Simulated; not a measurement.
# Hf2CS2 MXene monolayer in a perpendicular field, part 2 of 2

Wanted: the out-of-plane response of the Hf2CS2 MXene monolayer. A positive field points along +c.

Plane-wave DFT, PBE-D3(BJ), built-in PAW (set soft_1); PAW set soft_1.

So far. Step 2 (Relaxing the slab): The lattice constant a goes from 3.289 to 3.410 Å.

### 3. Atoms held, field 0

A sawtooth potential applies the field, turning back in the middle of the vacuum. With the dipole correction the typed value is the field outside the slab. The induced dipole is small, so the SCF threshold is tight.

The cell differs from the one that the last finished run ended in (c 43.420 → 23.755 Å).

Contents of input.yaml:

```yaml
crystal:
  lattice:
    - [3.4098211741, 0.0, 0.0]
    - [-1.704910587, 2.9529917591, 0.0]
    - [0.0, 0.0, 23.7554526995]
  atoms:
    - { symbol: S, position: [0.3333333333, 0.6666666667, 0.3788603869] }
    - { symbol: Hf, position: [0.6666666667, 0.3333333333, 0.4445374444] }
    - { symbol: C, position: [0.0, 0.0, 0.5] }
    - { symbol: Hf, position: [0.3333333333, 0.6666666667, 0.5554625556] }
    - { symbol: S, position: [0.6666666667, 0.3333333333, 0.6211396131] }
kpoints:
  mp_grid: { grid: [18, 18, 1] }
  band_path:
    path: [[0, 0, 0], [0.5, 0, 0], [0.33333333, 0.33333333, 0], [0, 0, 0]]
    npoints: 16
hamiltonian:
  xc: pbe
  dispersion: d3bj
  pseudopotentials: { kind: paw, paw: { folder: soft_1 } }
scf:
  occupations: { method: fermi_dirac, width: 0.02585 }
  convergence: { dr2_threshold: 1.0e-10 }
efield:
  axis: 3
  dipole_correction: true
  ramp_position: 0.97
  ramp_width: 0.06
  amplitude: 0
output:
  dos: { projected: true, e_range: [-6, 5] }
  write_potential: true
  write_density: true
  volumetric_format: npy
  elf: true
```

Started as:

```
$ dft run input.yaml --threads 2 --pin off --max-ram 3072MiB --backend cpu --events-out ev --progress --plain --runs-dir out
```

Numbers of over 12 decimals in the logs are rounded to 6 here.

Log:

```text
[...]
Crystal: 5 atoms, lattice volume = 239.198 Å³
Basis set: ecut = 420 eV, 4687 PW (Γ)
Bands: 41, of which v1, the nominal top of the filled ones, is band 34 counted from 1 (33 counted from 0)
Symmetry: 6 space group operations
k-points: 37 of 324 (time reversal used)
[...]
SCF iter   1: F=—  HF=-33509.956892 eV  |F-HF|=—  |Δ(HF+E_count)|=         —  Δρ=5.55e-2  dr2=1.24e1  ethr=3.10e-3  p=0.000 e·Å  D=1.18e-13 V/Å  ΔV_dip=-0.00 eV  dr2_dipole=1.62e-7  V_vac-E_F(+/−)=7.92/7.92 eV  ⟨swp⟩=9.4  Hψ=7360  notcnv=0
efield: sawtooth ramp at fractional position 0.9700 (set: `efield.ramp_position`, or a place that a band, a saddle search or an elastic batch's reference lends), width 0.0600; the density the first Hamiltonian is built on has a dipole p = 0.000 e·Å; the dipole correction subtracts the counter field D = 1.18e-13 V/Å, which shifts the + side's vacuum level by -0.00 eV against the − side's; the planar-averaged density in the ramp window peaks in size at 5.8e-6 e/Å³
[...]
SCF iter   2: F=—  HF=-33507.271418 eV  |F-HF|=—  |Δ(HF+E_count)|=    2.69e0  Δρ=2.40e-2  dr2=1.71e0  ethr=3.10e-3  p=-0.000 e·Å  D=-1.03e-4 V/Å  ΔV_dip=0.00 eV  dr2_dipole=1.83e-6  V_vac-E_F(+/−)=6.41/6.41 eV  ⟨swp⟩=4.7  Hψ=3681  notcnv=0  defer=68
[...]
SCF iter  12: F=-33506.953224 eV  HF=-33506.953224 eV  |F-HF|=8.73e-11  |Δ(HF+E_count)|=  7.28e-12  Δρ=6.39e-8  dr2=1.48e-11  ethr=1.00e-12  p=0.000 e·Å  D=7.44e-8 V/Å  ΔV_dip=-0.00 eV  dr2_dipole=1.52e-13  V_vac-E_F(+/−)=6.13/6.13 eV  ⟨swp⟩=12.7  Hψ=6086  notcnv=0
SCF 1 converged in 12 iterations: F = -33506.953224 eV  dr2 = 1.48e-11
[...]
NSCF: frozen V_eff on 49 k-points
efield: sawtooth ramp at fractional position 0.9700 (kept from the solve that this one continues, or follows in the run), width 0.0600; the density the first Hamiltonian is built on has a dipole p = 0.000 e·Å; the dipole correction subtracts the counter field D = 7.44e-8 V/Å, which shifts the + side's vacuum level by -0.00 eV against the − side's; the planar-averaged density in the ramp window peaks in size at 5.9e-6 e/Å³
WARN: The output density's exchange-correlation potential varies sharply where the density is thin. Do not read a vacuum level from v_tot or v_xc, or from such a field of the output density. On a cell that repeats whose density bears no net charge and no dipole along the vacuum's axis use v_es (v_loc + v_h of the components); under efield.dipole_correction with no amplitude use v_es + v_field, which holds any externa [...]
SCF converged after 12 iterations
Free energy (F): -33506.953224 eV
[...]
Internal energy: -33506.951785 eV  (E = F + TS)
E sigma→0 (E₀):  -33506.952504 eV
Entropy (-TS):   -0.001439 eV (-0.288 meV/atom)
Fermi energy:    0.551289 eV
Dipole field:    D = -0.000000 V/Å  (p = -0.000001 e·Å, saw-weighted, corrected)
Work function:   Φ+ = 6.1282 eV   Φ− = 6.1282 eV
Levels:          The Fermi level and band energies are counted from a zero that moves with the ramp; work functions are not
[...]
--- Band table (eV; the first three rows and the last of 37) ---
  k-point 0: bands = [... 30 lower, -0.6923, -0.0767, 1.0312, 1.0312, 2.1682, 2.1682, 2.4256, 3.9979, ... 3 higher]
  k-point 1: bands = [... 30 lower, -0.6952, 0.0691, 0.6493, 0.8416, 2.1573, 2.3542, 2.5701, 3.9829, ... 3 higher]
  k-point 2: bands = [... 30 lower, -0.7122, -0.1224, 0.1812, 0.4901, 1.9187, 2.6941, 2.9086, 3.9217, ... 3 higher]
  k-point 36: bands = [... 30 lower, -1.9117, -1.6401, -1.5832, -1.5832, 3.4709, 3.4709, 3.5189, 5.2653, ... 3 higher]
```

The job ended after 22 s (2 threads of Intel Xeon Platinum 8488C (Sapphire Rapids), shared host; peak memory 0.74 GiB; 44 s of CPU time).

The column dr2 measures how far the density is from self-consistency, as an energy; F and HF (Harris–Foulkes) agree once it is small.

Numbers from this step:

* energy at zero smearing: -33506.9525 eV
* work function, upper face: 6.128 eV
* dipole along the normal: -5.36e-7 e·Å

Running mean over a fixed 2.5 Å (it still follows the layers) of the planar mean; the ramp of the sawtooth is left out. Table of electron's electrostatic potential energy less the Fermi level by z:

```csv
z (Å),electron's electrostatic potential energy less the Fermi level (eV)
3.0,6.13
3.5,6.13
4.0,6.13
4.5,6.13
5.0,6.13
5.5,6.12
6.0,6.11
6.5,6.02
7.0,5.60
7.5,3.96
8.0,1.50
8.5,-0.897
9.0,-3.54
9.5,-6.31
10.0,-7.59
10.5,-7.59
11.0,-7.65
11.5,-7.54
12.0,-7.49
12.5,-7.62
13.0,-7.60
13.5,-7.62
14.0,-7.23
14.5,-5.02
15.0,-2.15
15.5,0.238
16.0,2.74
16.5,4.94
17.0,5.88
17.5,6.08
18.0,6.12
18.5,6.13
19.0,6.13
19.5,6.13
20.0,6.13
20.5,6.13
```

The density of states has structure finer than the step of the table below, so its rows give means over 0.25 eV, whole bins alone (the curve runs from -6 to 1.99 eV). Peaks (eV: height): -4.070: 7.84, -3.770: 7.47, -3.440: 8.73, -2.660: 10.5, -2.470: 10.1, -2.360: 7.13, -1.840: 8.78.

The density of states by energy, zero at the Fermi level; means over each step:

energy (eV), density of states (states/eV a cell) and a bar:
```
    -5.75        0.0 
    -5.50        0.5 ##
    -5.25        0.9 ####
    -5.00        1.3 #####
    -4.75        1.6 ######
    -4.50        2.0 ########
    -4.25        2.9 ###########
    -4.00        3.3 #############
    -3.75        3.3 #############
    -3.50        4.6 ##################
    -3.25        3.8 ###############
    -3.00        2.6 ##########
    -2.75        5.9 #######################
    -2.50        7.8 ##############################
    -2.25        5.2 ####################
    -2.00        4.5 #################
    -1.75        4.8 ###################
    -1.50        4.4 #################
    -1.25        4.2 ################
    -1.00        3.0 ###########
    -0.75        2.2 ########
    -0.50        1.6 ######
    -0.25        0.7 ###
     0.00        0.9 ###
     0.25        0.9 ####
     0.50        0.8 ###
     0.75        0.9 ###
     1.00        1.0 ####
     1.25        1.2 ####
     1.50        1.6 ######
     1.75        1.1 ####
```

Projected DOS per atom over height of the atomic layer and energy from the Fermi level. Layers: S Hf C Hf S from below.

Ten even steps from '0' (0.00 states/eV) to '9' (2.10 states/eV), each cell a mean:
```
02020
02020
01010
01010
01010
00000
10101
20202
51315
62226
63336
53435
87978
32323
62226
32223
42224
22222
11211
01110
00000
00000
```
Columns: height of the atomic layer (Å) from 9 to 14.8 (not evenly spaced); rows upwards: energy from the Fermi level (eV) from -5.96 to 1.96.

The electronic bands at the labelled points (eV, zero at the Fermi level):

```csv
point,band 31,band 32,band 33,band 34,band 35,band 36,band 37,band 38
Γ,-1.24,-0.63,0.48,0.48,1.62,1.62,1.87,3.45
halfway,-1.85,-1.44,-0.79,-0.65,0.47,3.03,3.16,3.20
M,-2.63,-1.61,-1.19,-0.63,-0.25,2.77,4.73,5.00
halfway,-2.61,-2.17,-2.06,-1.44,1.12,3.61,3.98,4.21
K,-2.46,-2.19,-2.13,-2.13,2.92,2.92,2.97,4.71
halfway,-1.88,-1.76,-1.47,-1.01,1.64,1.76,3.75,4.17
Γ,-1.24,-0.63,0.48,0.48,1.62,1.62,1.87,3.45
```

Electrostatic potential energy in the ca plane at fractional y = 0.333, with atoms of Hf and S within 0.2 Å of it. With pseudopotentials it is smooth inside the atoms' cores, unlike the true potential.

Ten even steps from '0' (-34 eV) to '9' (7 eV), each cell a mean:
```
99999999999999998864236788877775578999999999
99999999999999998730002688888730027999999999
99999999999999998611310588888600005999999999
99999999999999998620201588888610006999999999
99999999999999998741014788888752148999999999
99999999999999988876567888777787789999999999
99999999999999887888888887655788999999999999
99999999999999877888888887655689999999999999
99999999999999988887778888766788899999999999
```
Columns run along c (16.0 Å, from fractional 0.14 to 0.81 of the cell; values clipped at the 3rd and 97th percentile), rows up along a (3.4 Å). Atoms in or near the plane, at fractional coordinates: Hf at (0.44, 0.67), S at (0.62, 0.67).

Valence density in the ca plane at fractional y = 0.333, with atoms of Hf and S within 0.2 Å of it. It is the smooth field of the valence electrons, not physical close to the nuclei.

Ten steps, logarithmic in the rise over the least value, from '0' (0 e/Å³) to '9' (48 e/Å³), each cell a mean:
```
00000000000000000000001222100000011211000000
00000000000000000000002576310000012222100000
00000000000000000000013798510000112112100000
00000000000000000000003797410000112222100000
00000000000000000000001354210000012222100000
00000000000000000000111111111000011110000000
00000000000000000001111000011111100000000000
00000000000000000001111000011111100000000000
00000000000000000001111000011111100100000000
```
Columns run along c (16.0 Å, from fractional 0.07 to 0.75 of the cell), rows up along a (3.4 Å). Atoms in or near the plane, at fractional coordinates: Hf at (0.44, 0.67), S at (0.62, 0.67).

ELF in the ca plane at fractional y = 0.333, with atoms of Hf and S within 0.2 Å of it. It is the smooth field of the valence electrons, not physical close to the nuclei.

Ten even steps from '0' (0.00) to '9' (0.92), each cell a mean:
```
00000000000000000245642344224311258999864100
00000000000000000012213788512212478669986310
00000000000000000000015899721123685007997410
00000000000000000001114899611212587228997410
00000000000000000123322576313311378889985200
00000000000000001357763121245311136888642000
00000000000000013678886312577412112332100000
00000000000000014688887423677422111111000000
00000000000000012578874211366411114665420000
```
Columns run along c (16.0 Å, from fractional 0.07 to 0.75 of the cell), rows up along a (3.4 Å). Atoms in or near the plane, at fractional coordinates: Hf at (0.44, 0.67), S at (0.62, 0.67).

The work function of the upper face is 6.13 eV.

### 4. Atoms held, field 0.1 V/Å

input.yaml, as its differences from that of step 3:

```diff
@@ -26,7 +26,6 @@
   dipole_correction: true
-  ramp_position: 0.97
-  ramp_width: 0.06
-  amplitude: 0
+  ramp_position: 0.9474
+  ramp_width: 0.1052
+  amplitude: 0.1
 output:
-  dos: { projected: true, e_range: [-6, 5] }
   write_potential: true
@@ -34,2 +33 @@
   volumetric_format: npy
-  elf: true
```

Log:

```text
[...]
Crystal: 5 atoms, lattice volume = 239.198 Å³
Basis set: ecut = 420 eV, 4687 PW (Γ)
Bands: 41, of which v1, the nominal top of the filled ones, is band 34 counted from 1 (33 counted from 0)
Symmetry: 6 space group operations
k-points: 37 of 324 (time reversal used)
[...]
k-point 0: bands = [... 30 lower, -0.6926, -0.0770, 1.0309, 1.0309, 2.1679, 2.1679, 2.4253, 3.9974, ... 3 higher]
  k-point 1: bands = [... 30 lower, -0.6955, 0.0687, 0.6490, 0.8413, 2.1570, 2.3539, 2.5696, 3.9825, ... 3 higher]
  k-point 2: bands = [... 30 lower, -0.7125, -0.1227, 0.1810, 0.4899, 1.9184, 2.6938, 2.9082, 3.9214, ... 3 higher]
  k-point 36: bands = [... 30 lower, -1.9089, -1.6404, -1.5946, -1.5717, 3.4702, 3.4709, 3.5186, 5.2632, ... 3 higher]
[key lines of the parts left out:]
SCF converged after 12 iterations
Free energy (F): -33506.955329 eV
Fermi energy:    0.551038 eV
Dipole field:    D = 0.031856 V/Å  (p = 0.042111 e·Å, saw-weighted, corrected)
```

It took 24 s on 2 threads; peak memory 0.71 GiB; 46 s of CPU time.

The dipole is 0.0421 e·Å.

### 5. Single point, field -0.1 V/Å

input.yaml, as its differences from that of step 4:

```diff
@@ -28,3 +28,3 @@
   ramp_width: 0.1052
-  amplitude: 0.1
+  amplitude: -0.1
 output:
```

Log:

```text
[...]
Crystal: 5 atoms, lattice volume = 239.198 Å³
Basis set: ecut = 420 eV, 4687 PW (Γ)
Bands: 41, of which v1, the nominal top of the filled ones, is band 34 counted from 1 (33 counted from 0)
Symmetry: 6 space group operations
k-points: 37 of 324 (time reversal used)
[...]
k-point 0: bands = [... 30 lower, -0.6926, -0.0770, 1.0309, 1.0309, 2.1679, 2.1679, 2.4253, 3.9974, ... 3 higher]
  k-point 1: bands = [... 30 lower, -0.6955, 0.0687, 0.6490, 0.8413, 2.1570, 2.3539, 2.5696, 3.9825, ... 3 higher]
  k-point 2: bands = [... 30 lower, -0.7125, -0.1227, 0.1810, 0.4899, 1.9184, 2.6938, 2.9082, 3.9214, ... 3 higher]
  k-point 36: bands = [... 30 lower, -1.9089, -1.6404, -1.5946, -1.5717, 3.4702, 3.4709, 3.5186, 5.2632, ... 3 higher]
[key lines of the parts left out:]
SCF converged after 12 iterations
Free energy (F): -33506.955329 eV
Fermi energy:    0.551038 eV
Dipole field:    D = -0.031857 V/Å  (p = -0.042111 e·Å, saw-weighted, corrected)
```

It took 23 s on 2 threads; peak memory 0.71 GiB; 46 s of CPU time.

The dipole is -0.0421 e·Å.

### 6. Response, atoms held

This step: plane-wave DFT, PBE-D3(BJ), built-in PAW (set soft_1); response to a field along the normal, atoms held; PAW set soft_1.

The dipoles give the slope, and the difference of two potentials shows where the field is screened.

This step gave:

* equivalent conductor thickness p/(ε₀AE): 7.568 Å
* distance between the outer atoms: 5.755 Å

The dipole of the cell by applied field:

```csv
applied field (V/Å),dipole of the cell (e·Å)
-0.1000,-0.0421
0.0000,-5.4e-7
0.1000,0.0421
```

Local field over the applied field, running mean. From the potentials at -0.1 and 0.1 V/Å; running mean over 2.5 Å. The local field over applied field by z:

```csv
z (Å),local field over applied field
4.5,0.999
5.0,0.998
5.5,0.993
6.0,0.977
6.5,0.936
7.0,0.840
7.5,0.685
8.0,0.506
8.5,0.326
9.0,0.173
9.5,0.0800
10.0,0.0474
10.5,0.0371
11.0,0.0385
11.5,0.0414
12.0,0.0416
12.5,0.0405
13.0,0.0368
13.5,0.0406
14.0,0.0585
14.5,0.117
15.0,0.241
15.5,0.413
16.0,0.595
16.5,0.767
17.0,0.895
17.5,0.961
18.0,0.987
18.5,0.996
19.0,0.999
19.5,1.000
```

Electrons, planar mean, per unit field. Table of induced electron density by z:

z (Å), induced electron density (e/Å³ per V/Å) and a bar from the least value:
```
      4.5    0.00000 ###############
      5.0    0.00001 ###############
      5.5    0.00003 ###############
      6.0    0.00010 ###############
      6.5    0.00030 ################
      7.0    0.00086 ##################
      7.5    0.00216 ########################
      8.0    0.00378 ##############################
      8.5    0.00264 #########################
      9.0    0.00067 ##################
      9.5    0.00058 #################
     10.0   -0.00062 ############
     10.5   -0.00010 ##############
     11.0    0.00035 ################
     11.5    0.00007 ###############
     12.0    0.00006 ###############
     12.5   -0.00036 #############
     13.0   -0.00007 ###############
     13.5    0.00050 #################
     14.0    0.00009 ###############
     14.5   -0.00074 ############
     15.0   -0.00119 ##########
     15.5   -0.00369 
     16.0   -0.00308 ##
     16.5   -0.00141 #########
     17.0   -0.00052 #############
     17.5   -0.00017 ##############
     18.0   -0.00005 ###############
     18.5   -0.00002 ###############
     19.0    0.00000 ###############
     19.5    0.00000 ###############
```

By hand: between -0.1 and 0.1 V/Å the dipole changes by 0.08422 e·Å, a slope of 0.4211 e·Å²/V. A perfect conductor of thickness t has p = ε₀AEt, so t = 180.95 × 0.4211 / 10.069 = 7.57 Å (e/ε₀ = 180.95 V·Å, A in Å²).

The induced dipole is that of a conductor 7.57 Å thick.

### 7. Results

```yaml
gap_without_field: none
work_function_upper_face: 6.13 eV
equivalent_conductor_thickness_atoms_held: 7.57 Å
```

In words: The induced dipole equals that of a perfect conductor 7.57 Å thick, while the outer atoms lie 5.76 Å apart. There is no gap over 0.03 eV, with or without the field. The main runs have no spin polarisation; a magnetic state could lie lower and would change these results. Spin-orbit coupling is left out, which matters for the bands of elements this heavy. The MXene's terminations sit over the metal atoms of its far layer; the site over carbon or nitrogen, which some compounds prefer, was not run.

[Logs are printed without paths, hosts, clocks, repeated set-up lines and the standing remarks that a program may print on its own settings, such as how far it seeks lower states.]

[Hosts, paths, dates, database ids (printed as entryN), source tags and the programs' standing remarks are cut or masked in the printed files.]

[Maps of the electrostatic potential energy from the program leave out the sawtooth potential of an applied field or a dipole correction, so their vacuum need not be flat; planar profiles and work functions include it.]

[The density of states shown here was stored with 400 of the rows of the run's finer table, so its peaks can read low, often by over a quarter, or be missed, and its means over a window can be off by a tenth or more.]
